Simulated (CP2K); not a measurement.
## Near-edge X-ray absorption of ammonia borane by TDDFT

Aim: the absorption lines of gas-phase ammonia borane (N K and B K edges), atom by atom, and how they depend on functional, basis and the core-level correction.

Main program and level: CP2K 2026.2; linear-response TDDFT with core-valence separation, all-electron GAPW.

Most raw output is cut from this account.

## (1) Starting point

Bond lengths: N1–B2 1.533 Å, N1–H3 1.045 Å, N1–H4 1.045 Å, N1–H5 1.045 Å, B2–H6 1.192 Å, B2–H7 1.192 Å, B2–H8 1.192 Å. Angles: N1–B2–H6 109.8°, N1–B2–H7 109.8°, N1–B2–H8 109.8°, H6–B2–H7 109.2°, H6–B2–H8 109.2°, H7–B2–H8 109.2°, B2–N1–H3 109.5°, B2–N1–H4 109.5°, B2–N1–H5 109.5°, H3–N1–H4 109.5°, H3–N1–H5 109.5°, H4–N1–H5 109.5°.

## (2) Relaxing the start structure

The start structure is a rough guess, built from the bonding pattern.

run.inp

```
&GLOBAL
  PROJECT mol
  RUN_TYPE GEO_OPT
  PRINT_LEVEL LOW
  PREFERRED_DIAG_LIBRARY SCALAPACK
&END GLOBAL
&MOTION
  &GEO_OPT
    OPTIMIZER BFGS
    MAX_ITER 60
    MAX_FORCE 6.0E-4
    MAX_DR 6.0E-3
    RMS_DR 3.0E-3
  &END GEO_OPT
&END MOTION
&FORCE_EVAL
  &DFT
    BASIS_SET_FILE_NAME BASIS_MOLOPT_UZH
    POTENTIAL_FILE_NAME POTENTIAL_UZH
    CHARGE 0
    &MGRID
      CUTOFF 320
      REL_CUTOFF 40
    &END MGRID
    &SCF
      EPS_SCF 1.0E-6
      MAX_SCF 60
    &END SCF
    &XC
      &XC_FUNCTIONAL PBE
      &END XC_FUNCTIONAL
    &END XC
  &END DFT
  &SUBSYS
    &CELL
      ABC 10 10 10
      PERIODIC XYZ
    &END CELL
    &TOPOLOGY
      &CENTER_COORDINATES
      &END CENTER_COORDINATES
    &END TOPOLOGY
    &COORD
      N    -0.779700   -0.108400    0.015100
      B     0.738600    0.102700   -0.014300
      H    -1.208200    0.542400    0.711200
      H    -0.988600   -1.095700    0.286300
      H    -1.176200    0.084100   -0.932300
      H     0.983500    1.228000   -0.323300
      H     1.233600   -0.637500   -0.807200
      H     1.197100   -0.115600    1.064500
    &END COORD
    &KIND N
      BASIS_SET TZV2P-MOLOPT-PBE-GTH-q5
      POTENTIAL GTH-PBE-q5
    &END KIND
    &KIND B
      BASIS_SET TZV2P-MOLOPT-PBE-GTH-q3
      POTENTIAL GTH-PBE-q3
    &END KIND
    &KIND H
      BASIS_SET TZV2P-MOLOPT-PBE-GTH-q1
      POTENTIAL GTH-PBE-q1
    &END KIND
  &END SUBSYS
&END FORCE_EVAL
```

Command:

```
$ OMP_NUM_THREADS=2 cp2k.psmp -i run.inp -o run.out
```

Wall time 57 s (2 threads of Arm Neoverse V1, shared host); peak memory 0.59 GiB.

The optimisation converged. Bond lengths (Å): N1–B2 1.649, N–H 1.023, B–H 1.214.

## (3) N K edge, PBEh(45%), aug-cc-pVTZ

One atom of each bonding pattern is excited: N1 (bonded to B and 3 H).

run.inp

```
&GLOBAL
  PROJECT mol
  RUN_TYPE ENERGY
  PRINT_LEVEL LOW
  PREFERRED_DIAG_LIBRARY SCALAPACK
&END GLOBAL
&FORCE_EVAL
  &DFT
    BASIS_SET_FILE_NAME EMSL_BASIS_SETS
    POTENTIAL_FILE_NAME POTENTIAL
    AUTO_BASIS RI_XAS MEDIUM
    CHARGE 0
    &MGRID
      CUTOFF 300
      REL_CUTOFF 50
      NGRIDS 5
    &END MGRID
    &QS
      METHOD GAPW
    &END QS
    &POISSON
      PERIODIC NONE
      PSOLVER WAVELET
    &END POISSON
    &SCF
      SCF_GUESS ATOMIC
      EPS_SCF 1.0E-07
      MAX_SCF 60
    &END SCF
    &XC
      &XC_FUNCTIONAL
        &HYB_GGA_XC_PBEH
          _BETA 0.45
        &END HYB_GGA_XC_PBEH
      &END XC_FUNCTIONAL
      &HF
        FRACTION 0.45
        &MEMORY
          MAX_MEMORY 3000
        &END MEMORY
      &END HF
    &END XC
    &XAS_TDP
      &DONOR_STATES
        DEFINE_EXCITED BY_INDEX
        ATOM_LIST 1
        STATE_TYPES 1s
        N_SEARCH 2
        LOCALIZE
      &END DONOR_STATES
      TAMM_DANCOFF T
      N_EXCITED 30
      GRID N 150 200
      &KERNEL
        RI_REGION 3
        &XC_FUNCTIONAL
          &HYB_GGA_XC_PBEH
            _BETA 0.45
          &END HYB_GGA_XC_PBEH
        &END XC_FUNCTIONAL
        &EXACT_EXCHANGE
          FRACTION 0.45
        &END EXACT_EXCHANGE
      &END KERNEL
    &END XAS_TDP
    &LOCALIZE
    &END LOCALIZE
  &END DFT
  &SUBSYS
    &CELL
      ABC 11 11 11
      PERIODIC NONE
    &END CELL
    &TOPOLOGY
      &CENTER_COORDINATES
      &END CENTER_COORDINATES
    &END TOPOLOGY
    &COORD
      N    -0.796045   -0.112936    0.003409
      B     0.836180    0.119177   -0.006187
      H    -1.255024    0.508169    0.675020
      H    -1.032623   -1.074022    0.263608
      H    -1.209745    0.068050   -0.914772
      H     0.993175    1.281224   -0.321649
      H     1.266643   -0.665344   -0.826862
      H     1.197438   -0.124317    1.127432
    &END COORD
    &KIND N
      BASIS_SET aug-cc-pVTZ
      POTENTIAL ALL
    &END KIND
    &KIND B
      BASIS_SET aug-cc-pVTZ
      POTENTIAL ALL
    &END KIND
    &KIND H
      BASIS_SET aug-cc-pVTZ
      POTENTIAL ALL
    &END KIND
  &END SUBSYS
&END FORCE_EVAL
```

The job ended after 69 s (2 threads; peak memory 2.8 GiB; 2.1 min of CPU time).

230 basis functions. The leading line of an atom is its first one with 35 % of the strongest within 2.5 eV of its lowest line over the strength cut. The first lines with a strength over 0.0015, states within 0.01 eV together:

| atom | energy (eV) | states | strength, one atom |
| --- | --- | --- | --- |
| N1 (bonded to B and 3 H) | 398.58 | 1 | 0.0088 |
|  | 399.74 | 2 | 0.0697 |
|  | 401.99 | 2 | 0.0090 |
|  | 402.40 | 2 | 0.0017 |
|  | 402.45 | 1 | 0.0075 |
|  | 402.76 | 2 | 0.0069 |
|  | 403.28 | 1 | 0.0142 |

On this uncorrected scale the thresholds (GW2X ionisation energy less its shift, from the run below) lie at N1 402.3 eV; lines above them are discretised continuum.

Broadened with Gaussians of full width 0.5 eV, alike atoms added (oscillator strength per eV; rows of zeros left out):

| E (eV) | sum |
| --- | --- |
| 398.25 | 0.005 |
| 398.50 | 0.015 |
| 398.75 | 0.012 |
| 399.00 | 0.003 |
| 399.25 | 0.010 |
| 399.50 | 0.071 |
| 399.75 | 0.130 |
| 400.00 | 0.061 |
| 400.25 | 0.007 |
| 401.50 | 0.002 |
| 401.75 | 0.010 |
| 402.00 | 0.020 |
| 402.25 | 0.021 |
| 402.50 | 0.024 |
| 402.75 | 0.020 |
| 403.00 | 0.019 |
| 403.25 | 0.031 |
| 403.50 | 0.024 |
| 403.75 | 0.010 |
| 404.00 | 0.004 |
| 404.25 | 0.007 |
| 404.50 | 0.008 |
| 404.75 | 0.003 |
| 405.00 | 0.001 |
| 405.25 | 0.006 |
| 405.50 | 0.008 |
| 405.75 | 0.005 |
| 406.00 | 0.008 |
| 406.25 | 0.006 |
| 406.50 | 0.002 |
| 407.00 | 0.002 |
| 407.25 | 0.014 |
| 407.50 | 0.048 |
| 407.75 | 0.052 |

## (4) GW2X correction, N K edge

Changed: GW2X switched on. The orbitals of the earlier run with this functional and basis are copied in, so most of the SCF is skipped.

run.inp, as its differences from that of step 3:

```diff
@@ -25,3 +25,3 @@
     &SCF
-      SCF_GUESS ATOMIC
+      SCF_GUESS RESTART
       EPS_SCF 1.0E-07
@@ -64,2 +64,4 @@
       &END KERNEL
+      &GW2X
+      &END GW2X
     &END XAS_TDP
```

Wall time 30 s (2 threads); peak memory 3 GiB.

The closing ENERGY line (-82.647 Ha) differs from the SCF total energy (-83.152 Ha); it is printed after the GW2X step and isn't used here.

Against PBEh(45%) in aug-cc-pVTZ, the leading line moves by +4.67 eV, to 404.41 eV.

| atom | GW2X shift (eV) | core ionisation energy (eV) | leading line (eV) | term value (eV) |
| --- | --- | --- | --- | --- |
| N1 | 4.67 | 406.98 | 404.41 | 2.57 |

## (5) B K edge, PBEh(45%), aug-cc-pVTZ

One atom of each bonding pattern is excited: B2 (bonded to N and 3 H).

run.inp, as its differences from that of step 4:

```diff
@@ -45,3 +45,3 @@
         DEFINE_EXCITED BY_INDEX
-        ATOM_LIST 1
+        ATOM_LIST 2
         STATE_TYPES 1s
@@ -52,3 +52,3 @@
       N_EXCITED 30
-      GRID N 150 200
+      GRID B 150 200
       &KERNEL
@@ -64,4 +64,2 @@
       &END KERNEL
-      &GW2X
-      &END GW2X
     &END XAS_TDP
```

It took 28 s on 2 threads; peak memory 2.7 GiB; 50 s of CPU time.

230 basis functions. The leading line of an atom is its first one with 35 % of the strongest within 2.5 eV of its lowest line over the strength cut. The first lines with a strength over 0.0015, states within 0.01 eV together:

| atom | energy (eV) | states | strength, one atom |
| --- | --- | --- | --- |
| B2 (bonded to N and 3 H) | 185.97 | 1 | 0.0100 |
|  | 187.48 | 2 | 0.0069 |
|  | 188.15 | 1 | 0.0061 |
|  | 188.43 | 2 | 0.0220 |
|  | 188.83 | 1 | 0.0207 |
|  | 189.35 | 1 | 0.0086 |
|  | 189.63 | 2 | 0.0021 |

On this uncorrected scale the thresholds (GW2X ionisation energy less its shift, from the run below) lie at B2 188.5 eV; lines above them are discretised continuum.

Broadened with Gaussians of full width 0.5 eV, alike atoms added (oscillator strength per eV; rows of zeros left out):

| E (eV) | sum |
| --- | --- |
| 185.50 | 0.002 |
| 185.75 | 0.011 |
| 186.00 | 0.018 |
| 186.25 | 0.008 |
| 186.50 | 0.001 |
| 187.00 | 0.001 |
| 187.25 | 0.007 |
| 187.50 | 0.014 |
| 187.75 | 0.009 |
| 188.00 | 0.015 |
| 188.25 | 0.040 |
| 188.50 | 0.054 |
| 188.75 | 0.051 |
| 189.00 | 0.034 |
| 189.25 | 0.021 |
| 189.50 | 0.016 |
| 189.75 | 0.009 |
| 190.00 | 0.015 |
| 190.25 | 0.034 |
| 190.50 | 0.045 |
| 190.75 | 0.026 |
| 191.00 | 0.010 |
| 191.25 | 0.028 |
| 191.50 | 0.050 |
| 191.75 | 0.070 |
| 192.00 | 0.064 |
| 192.25 | 0.024 |
| 192.50 | 0.003 |
| 192.75 | 0.001 |
| 193.00 | 0.002 |
| 193.25 | 0.001 |
| 194.00 | 0.001 |
| 194.25 | 0.006 |
| 194.50 | 0.012 |
| 194.75 | 0.007 |

## (6) GW2X correction, B K edge

Changed: GW2X switched on. The orbitals of the earlier run with this functional and basis are copied in, so most of the SCF is skipped.

run.inp, as its differences from that of step 5:

```diff
@@ -64,2 +64,4 @@
       &END KERNEL
+      &GW2X
+      &END GW2X
     &END XAS_TDP
```

Wall time 31 s (2 threads); peak memory 3 GiB.

The closing ENERGY line (-82.647 Ha) differs from the SCF total energy (-83.152 Ha); it is printed after the GW2X step and isn't used here.

Against PBEh(45%) in aug-cc-pVTZ, the leading line moves by +6.17 eV, to 192.14 eV.

| atom | GW2X shift (eV) | core ionisation energy (eV) | leading line (eV) | term value (eV) |
| --- | --- | --- | --- | --- |
| B2 | 6.17 | 194.72 | 192.14 | 2.58 |

## (7) Another basis, N K edge

Changed: basis from aug-cc-pVTZ to 6-311G**.

run.inp, as its differences from that of step 3:

```diff
@@ -88,3 +88,3 @@
     &KIND N
-      BASIS_SET aug-cc-pVTZ
+      BASIS_SET 6-311G**
       POTENTIAL ALL
@@ -92,3 +92,3 @@
     &KIND B
-      BASIS_SET aug-cc-pVTZ
+      BASIS_SET 6-311G**
       POTENTIAL ALL
@@ -96,3 +96,3 @@
     &KIND H
-      BASIS_SET aug-cc-pVTZ
+      BASIS_SET 6-311G**
       POTENTIAL ALL
```

Elapsed: 18 s, on 2 threads; peak memory 0.96 GiB.

Against PBEh(45%) in aug-cc-pVTZ, the leading line moves by +0.16 eV, to 399.90 eV; the strength of N1's goes from 0.0697 to 0.0883. The next line of N1 over the strength cut lies 3.28 eV higher, against 2.25.

| atom | energy (eV) | states | strength, one atom |
| --- | --- | --- | --- |
| N1 (bonded to B and 3 H) | 398.81 | 1 | 0.0103 |
|  | 399.90 | 2 | 0.0883 |
|  | 403.18 | 1 | 0.0316 |
|  | 406.56 | 2 | 0.0029 |

## (8) Another basis, B K edge

Changed: basis from aug-cc-pVTZ to 6-31G*.

run.inp, as its differences from that of step 5:

```diff
@@ -25,3 +25,3 @@
     &SCF
-      SCF_GUESS RESTART
+      SCF_GUESS ATOMIC
       EPS_SCF 1.0E-07
@@ -88,3 +88,3 @@
     &KIND N
-      BASIS_SET aug-cc-pVTZ
+      BASIS_SET 6-31G*
       POTENTIAL ALL
@@ -92,3 +92,3 @@
     &KIND B
-      BASIS_SET aug-cc-pVTZ
+      BASIS_SET 6-31G*
       POTENTIAL ALL
@@ -96,3 +96,3 @@
     &KIND H
-      BASIS_SET aug-cc-pVTZ
+      BASIS_SET 6-31G*
       POTENTIAL ALL
```

Elapsed: 15 s, on 2 threads; peak memory 0.96 GiB.

Against PBEh(45%) in aug-cc-pVTZ, the leading line moves by +1.03 eV, to 187.00 eV; the strength of B2's goes from 0.0100 to 0.0216. The next line of B2 over the strength cut lies 2.54 eV higher, against 1.51.

| atom | energy (eV) | states | strength, one atom |
| --- | --- | --- | --- |
| B2 (bonded to N and 3 H) | 187.00 | 1 | 0.0216 |
|  | 189.54 | 2 | 0.0053 |
|  | 189.57 | 1 | 0.0337 |
|  | 190.45 | 2 | 0.0713 |

## (9) Another basis, N K edge

Changed: basis from aug-cc-pVTZ to pc-1.

run.inp, as its differences from that of step 3:

```diff
@@ -88,3 +88,3 @@
     &KIND N
-      BASIS_SET aug-cc-pVTZ
+      BASIS_SET pc-1
       POTENTIAL ALL
@@ -92,3 +92,3 @@
     &KIND B
-      BASIS_SET aug-cc-pVTZ
+      BASIS_SET pc-1
       POTENTIAL ALL
@@ -96,3 +96,3 @@
     &KIND H
-      BASIS_SET aug-cc-pVTZ
+      BASIS_SET pc-1
       POTENTIAL ALL
```

Wall time 18 s (2 threads); peak memory 0.96 GiB.

Against PBEh(45%) in aug-cc-pVTZ, the leading line moves by +0.22 eV, to 399.96 eV; the strength of N1's goes from 0.0697 to 0.0876. The next line of N1 over the strength cut lies 3.16 eV higher, against 2.25.

| atom | energy (eV) | states | strength, one atom |
| --- | --- | --- | --- |
| N1 (bonded to B and 3 H) | 398.85 | 1 | 0.0102 |
|  | 399.96 | 2 | 0.0876 |
|  | 403.12 | 1 | 0.0304 |
|  | 408.31 | 2 | 0.0054 |

## (10) The N K edge level by level

| level | exact exchange (%) | N1 (eV) |
| --- | --- | --- |
| PBEh(45%) | 45 | 399.74* |
| PBEh(45%) + GW2X | 45 | 404.41* |

Leading lines; a star marks one with a weaker line over the strength cut below it.

## (11) The B K edge level by level

| level | exact exchange (%) | B2 (eV) |
| --- | --- | --- |
| PBEh(45%) | 45 | 185.97 |
| PBEh(45%) + GW2X | 45 | 192.14 |

Leading lines.

## (12) Outcome

- N 1s ionisation energy, PBEh(45%) + GW2X: N1 406.98 eV
- B 1s ionisation energy, PBEh(45%) + GW2X: B2 194.72 eV
- N K edge, leading lines, PBEh(45%) + GW2X: N1 404.41 eV
- B K edge, leading lines, PBEh(45%) + GW2X: B2 192.14 eV

**Reading.** Lines are vertical, at one geometry, with no vibrational structure. GW2X ionisation energies and lines can be off by 1 to 2 eV either way, and a good line position may hide errors that cancel. These values hold no scalar relativity, about 0.2 eV for N 1s. Rydberg lines, and the discretised continuum above threshold, depend on the basis and the box.

[Logs are printed without paths, hosts, clocks, repeated set-up lines and the standing remarks that a program may print on its own settings, such as how far it seeks lower states.]

[Hosts, paths, dates, database ids (printed as entryN), source tags and the programs' standing remarks are cut or masked in the printed files.]
